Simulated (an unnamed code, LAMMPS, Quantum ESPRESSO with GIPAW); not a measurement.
# From local structure to NMR parameters in Zr2Si5Ca3O17

The model is a zirconosilicate glass of 27 atoms, Zr2Si5Ca3O17, relaxed by DFT.

```csv
atom,surroundings,further,mean bond (Å),bridge angle (°)
Zr1,Zr[6],"next 5 Si, 1 Zr",2.102,141
Zr2,Zr[6],"next 5 Si, 1 Zr",2.108,140
```

Estimate the calculated NMR parameters of the sites listed (PBE; shieldings by GIPAW, field gradients by a separate PAW run).

σ_iso holds no macroscopic shape term. C_Q is for 91Zr.

```csv
atom,σ_iso (ppm),span (ppm),C_Q (MHz),η_Q
Zr1,1655,139,-30.8,0.09
Zr2,1649,171,-29.9,0.86
```

A cell this small, quenched at 20 K/ps, samples local units but gives no reliable shares of them. The k mesh (2×2×2, shifted) is coarse and was not converged for this cell.

Measured cost of this study's runs, whether or not they are used above (PBE, Ca3Zr2Si5O17, 27 atoms, k-mesh 2×2×2), on shared hosts:

| program | run | cutoff | hardware | wall time |
| --- | --- | --- | --- | --- |
| unnamed code | SCF and fields at the nuclei | 420 eV | 4 threads of Arm Neoverse V2 | 9.1 s |

Each time is that of one step. Some steps read the files of earlier runs, which need not all be listed here.

[Logs are printed without paths, hosts, clocks, repeated set-up lines and the standing remarks that a program may print on its own settings, such as how far it seeks lower states.]

[Hosts, paths, dates, database ids (printed as entryN), source tags and the programs' standing remarks are cut or masked in the printed files.]

[Where a shifted k mesh is named, it is that of the shielding runs; field gradients and relaxations by the unnamed code can have run on the unshifted mesh.]

[This study's Quantum ESPRESSO runs used a patched development version (8.0dev).]
